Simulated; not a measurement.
# Rh(111) with 4 layers of random Rh-Al, 2x2: scattering by chemical disorder, part 2 of 2

How strongly does chemical disorder scatter in Rh(111) with 4 layers of random Rh-Al, 2x2?

unnamed code; plane-wave DFT, PBE, PAW files; ballistic transport by layer matching (Landauer), zero bias; PAW set soft_1.

So far. Step 3 (With 8 alloy layers): Over the solved energies the transmission per spin lies between 1.13 and 1.16, out of 6.96 channels of the lead on average (up to 7.08). The log calls the step of a lead's potential too much.

### Step 4. With 12 alloy layers

In 12 layers a share of 0.75 of the sites is given to Al at random. A fresh draw is used; the growth of the resistance with length is what counts.

System of this step: Rh(111) with 12 layers of random Rh-Al, 2x2. The cell holds 72 atoms: 36 Rh and 36 Al. Cell: a = 5.378 Å, b = 5.378 Å, c = 39.523 Å, α = 90.0°, β = 90.0°, γ = 120.0°. It derives from Rh. Regions: lead, 24 atoms (24 Rh); scattering region, 48 atoms (36 Al and 12 Rh). The structure is stacked along c, and the current runs across the ab planes.

Input file input.yaml:

```yaml
crystal:
  lattice:
    - [5.3783955991, 0.0, 0.0]
    - [-2.6891977995, 4.6578272204, 0.0]
    - [0.0, 0.0, 39.5229745576]
  atoms:
    - { symbol: Rh, position: [0.0, 0.0, 0.0277777778] }
    - { symbol: Rh, position: [0.0, 0.5, 0.0277777778] }
    - { symbol: Rh, position: [0.5, 0.0, 0.0277777778] }
    - { symbol: Rh, position: [0.5, 0.5, 0.0277777778] }
    - { symbol: Rh, position: [0.1666666667, 0.3333333333, 0.0833333333] }
    - { symbol: Rh, position: [0.1666666667, 0.8333333333, 0.0833333333] }
    - { symbol: Rh, position: [0.6666666667, 0.3333333333, 0.0833333333] }
    - { symbol: Rh, position: [0.6666666667, 0.8333333333, 0.0833333333] }
    - { symbol: Rh, position: [0.3333333333, 0.1666666667, 0.1388888889] }
    - { symbol: Rh, position: [0.3333333333, 0.6666666667, 0.1388888889] }
    - { symbol: Rh, position: [0.8333333333, 0.1666666667, 0.1388888889] }
    - { symbol: Rh, position: [0.8333333333, 0.6666666667, 0.1388888889] }
    - { symbol: Al, position: [0.0, 0.0, 0.1944444444] }
    - { symbol: Al, position: [0.0, 0.5, 0.1944444444] }
    - { symbol: Al, position: [0.5, 0.0, 0.1944444444] }
    - { symbol: Al, position: [0.5, 0.5, 0.1944444444] }
    - { symbol: Al, position: [0.1666666667, 0.3333333333, 0.25] }
    - { symbol: Al, position: [0.1666666667, 0.8333333333, 0.25] }
    - { symbol: Rh, position: [0.6666666667, 0.3333333333, 0.25] }
    - { symbol: Al, position: [0.6666666667, 0.8333333333, 0.25] }
    - { symbol: Al, position: [0.3333333333, 0.1666666667, 0.3055555556] }
    - { symbol: Al, position: [0.3333333333, 0.6666666667, 0.3055555556] }
    - { symbol: Al, position: [0.8333333333, 0.1666666667, 0.3055555556] }
    - { symbol: Al, position: [0.8333333333, 0.6666666667, 0.3055555556] }
    - { symbol: Al, position: [0.0, 0.0, 0.3611111111] }
    - { symbol: Rh, position: [0.0, 0.5, 0.3611111111] }
    - { symbol: Al, position: [0.5, 0.0, 0.3611111111] }
    - { symbol: Al, position: [0.5, 0.5, 0.3611111111] }
    - { symbol: Al, position: [0.1666666667, 0.3333333333, 0.4166666667] }
    - { symbol: Al, position: [0.1666666667, 0.8333333333, 0.4166666667] }
    - { symbol: Al, position: [0.6666666667, 0.3333333333, 0.4166666667] }
    - { symbol: Al, position: [0.6666666667, 0.8333333333, 0.4166666667] }
    - { symbol: Al, position: [0.3333333333, 0.1666666667, 0.4722222222] }
    - { symbol: Al, position: [0.3333333333, 0.6666666667, 0.4722222222] }
    - { symbol: Al, position: [0.8333333333, 0.1666666667, 0.4722222222] }
    - { symbol: Rh, position: [0.8333333333, 0.6666666667, 0.4722222222] }
    - { symbol: Rh, position: [0.0, 0.0, 0.5277777778] }
    - { symbol: Al, position: [0.0, 0.5, 0.5277777778] }
    - { symbol: Rh, position: [0.5, 0.0, 0.5277777778] }
    - { symbol: Rh, position: [0.5, 0.5, 0.5277777778] }
    - { symbol: Al, position: [0.1666666667, 0.3333333333, 0.5833333333] }
    - { symbol: Al, position: [0.1666666667, 0.8333333333, 0.5833333333] }
    - { symbol: Al, position: [0.6666666667, 0.3333333333, 0.5833333333] }
    - { symbol: Al, position: [0.6666666667, 0.8333333333, 0.5833333333] }
    - { symbol: Al, position: [0.3333333333, 0.1666666667, 0.6388888889] }
    - { symbol: Al, position: [0.3333333333, 0.6666666667, 0.6388888889] }
    - { symbol: Al, position: [0.8333333333, 0.1666666667, 0.6388888889] }
    - { symbol: Al, position: [0.8333333333, 0.6666666667, 0.6388888889] }
    - { symbol: Rh, position: [0.0, 0.0, 0.6944444444] }
    - { symbol: Rh, position: [0.0, 0.5, 0.6944444444] }
    - { symbol: Al, position: [0.5, 0.0, 0.6944444444] }
    - { symbol: Rh, position: [0.5, 0.5, 0.6944444444] }
    - { symbol: Al, position: [0.1666666667, 0.3333333333, 0.75] }
    - { symbol: Rh, position: [0.1666666667, 0.8333333333, 0.75] }
    - { symbol: Al, position: [0.6666666667, 0.3333333333, 0.75] }
    - { symbol: Al, position: [0.6666666667, 0.8333333333, 0.75] }
    - { symbol: Rh, position: [0.3333333333, 0.1666666667, 0.8055555556] }
    - { symbol: Al, position: [0.3333333333, 0.6666666667, 0.8055555556] }
    - { symbol: Rh, position: [0.8333333333, 0.1666666667, 0.8055555556] }
    - { symbol: Al, position: [0.8333333333, 0.6666666667, 0.8055555556] }
    - { symbol: Rh, position: [0.0, 0.0, 0.8611111111] }
    - { symbol: Rh, position: [0.0, 0.5, 0.8611111111] }
    - { symbol: Rh, position: [0.5, 0.0, 0.8611111111] }
    - { symbol: Rh, position: [0.5, 0.5, 0.8611111111] }
    - { symbol: Rh, position: [0.1666666667, 0.3333333333, 0.9166666667] }
    - { symbol: Rh, position: [0.1666666667, 0.8333333333, 0.9166666667] }
    - { symbol: Rh, position: [0.6666666667, 0.3333333333, 0.9166666667] }
    - { symbol: Rh, position: [0.6666666667, 0.8333333333, 0.9166666667] }
    - { symbol: Rh, position: [0.3333333333, 0.1666666667, 0.9722222222] }
    - { symbol: Rh, position: [0.3333333333, 0.6666666667, 0.9722222222] }
    - { symbol: Rh, position: [0.8333333333, 0.1666666667, 0.9722222222] }
    - { symbol: Rh, position: [0.8333333333, 0.6666666667, 0.9722222222] }
kpoints:
  mp_grid: { grid: [5, 5, 1] }
hamiltonian:
  xc: pbe
  pseudopotentials: { kind: paw, paw: { folder: soft_1 } }
scf:
  occupations: { method: fermi_dirac, width: 0.1 }
output:
  transmission:
    leads: [[0, 4]]
    kmesh: [10, 10]
    e_range: [-0.05, 0.05]
    de: 0.05
  write_potential: true
  write_density: true
  volumetric_format: npy
```

The run is started by

```sh
> dft run input.yaml --threads 4 --pin off --max-ram 15360MiB --backend cpu --events-out ev --progress --plain --runs-dir out
```

Numbers of over 12 decimals in the logs are rounded to 6 here.

The program printed:

```text
[...]
Crystal: 72 atoms, lattice volume = 990.115 Å³
Basis set: ecut = 420 eV, 19231 PW (Γ)
Bands: 432, of which v1, the nominal top of the filled ones, is band 360 counted from 1 (359 counted from 0)
Symmetry: 1 space group operations
[...]
k-points: 13 of 25 (time reversal used)
[...]
SCF iter   1: F=—  HF=-249930.485443 eV  |F-HF|=—  |Δ(HF+E_count)|=         —  Δρ=1.43e-1  dr2=4.83e3  ethr=3.10e-3  ⟨swp⟩=6.0  Hψ=21264  notcnv=0  defer=6
[...]
SCF iter  12: F=-249875.278096 eV  HF=-249875.278096 eV  |F-HF|=7.57e-9  |Δ(HF+E_count)|=   5.53e-9  Δρ=4.05e-7  dr2=7.80e-9  ethr=1.39e-11  ⟨swp⟩=9.5  Hψ=16596  notcnv=0
SCF 1 converged in 12 iterations: F = -249875.278096 eV  dr2 = 7.80e-9
[...]
transmission: 333 of 3328 steps passed
transmission: 668 of 3328 steps passed
[...]
transmission: 3328 of 3328 steps passed
SCF converged after 12 iterations
Free energy (F): -249875.278096 eV
[...]
Internal energy: -249873.676704 eV  (E = F + TS)
E sigma→0 (E₀):  -249874.477400 eV
Entropy (-TS):   -1.601392 eV (-22.242 meV/atom)
Fermi energy:    16.052381 eV
[...]
--- Band table (eV; the first three rows and the last of 13) ---
  k-point 0: bands = [... 356 lower, 16.1763, 16.3053, 16.3577, 16.4228, 16.4366, 16.4483, 16.4525, 16.4839, ... 68 higher]
  k-point 1: bands = [... 356 lower, 16.0926, 16.1622, 16.1646, 16.1758, 16.2258, 16.2273, 16.2386, 16.2724, ... 68 higher]
  k-point 2: bands = [... 356 lower, 15.7477, 15.8030, 15.8655, 15.9017, 15.9456, 15.9607, 16.0144, 16.0546, ... 68 higher]
  k-point 12: bands = [... 356 lower, 15.9569, 16.0012, 16.0598, 16.0949, 16.1404, 16.1606, 16.1734, 16.2079, ... 68 higher]
--- Transmission ---
  basis      : 211 plane waves across, 64 finite elements along
  points     : 52, standing for a mesh of 10 x 10
[...]
channels       : 7.080000e0 a spin
[...]
junction   : crystal 0 to crystal 0, 0.70 to 38.03 Å
    transmission   : 1.143659e0 a spin
[...]
```

Run time: 16 min. Hardware: 4 threads of Arm Neoverse V1, shared host; peak memory 8.8 GiB.

Numbers from this step:

| Property | Result |
| --- | --- |
| free energy | -249875.2781 eV |
| energy at zero smearing | -249874.4774 eV |
| Fermi energy | 16.05 eV |
| transmission per spin nearest the Fermi level | 1.144 |
| step of the lead's potential | 48.7 meV |

Per spin. Transmission, zone mean against energy, zero at the Fermi level:

```csv
energy (eV),"transmission, zone mean"
-0.0500,1.11
0.0000,1.14
0.0500,1.11
```

Over the solved energies the transmission per spin lies between 1.11 and 1.14, out of 6.96 channels of the lead on average (up to 7.08). The log calls the step of a lead's potential too much.

### Step 5. Resistance against length

This step: plane-wave DFT, PBE, PAW files; ballistic transport by layer matching (Landauer), zero bias; residual resistivity from the slope of the area resistance, atoms on the host's lattice; PAW set soft_1.

This step gave:

```
resistivity           : 22.79 µΩ cm
intercept             : 1.863 fΩ m²
scatter about the fit : 0.06144 fΩ m²
```

Resistance, by row:

```csv
run,length (Å),T,channels N,RA (fΩ m²)
n4,8.783,1.304,7.033,2.02
n8,17.57,1.149,6.96,2.35
n12,26.35,1.121,6.96,2.42
```

Table of area resistance by length of the alloy:

```csv
length of the alloy (Å),area resistance (fΩ m²)
8.78,2.02
17.57,2.35
26.35,2.42
```

The area resistance goes from 2.0 to 2.4 fΩ m² between 8.8 and 26.3 Å, a slope of 23 µΩ cm.

By hand from the end points: (2.420 − 2.020) fΩ m² / (26.35 − 8.78) Å = 23 µΩ cm, since 1 fΩ m² per Å is 1000 µΩ cm.

### Step 6. Results

```yaml
resistivity_from_the_slope: 22.8 µΩ cm
area_resistance_over_8p78_a: 2.02 fΩ m²
area_resistance_over_17p6_a: 2.35 fΩ m²
area_resistance_over_26p3_a: 2.42 fΩ m²
```

The slope gives 23 µΩ cm. The points scatter by 0.061 fΩ m² about the line, with one random draw a length in a 2x2 cell, so the slope is a rough value. The lead's own channel count moves between the runs (7.03, 6.96 and 6.96), which shifts RA and the slope too. Read with a model of isotropic scattering on a spherical Fermi surface and the lead's 2.2×10¹⁵ S/m², this slope means a mean free path near 15 Å (a rough figure, since the alloy's own channel count differs); over these lengths the model's slope is within 3 % of its bulk resistivity. The atoms sit on the host's lattice, so scattering by size misfit is left out. A lead's potential steps by up to 54 meV from period to period, which the log calls too much, so longer leads could move the result.

[Logs are printed without paths, hosts, clocks, repeated set-up lines and the standing remarks that a program may print on its own settings, such as how far it seeks lower states.]

[Hosts, paths, dates, database ids (printed as entryN), source tags and the programs' standing remarks are cut or masked in the printed files.]
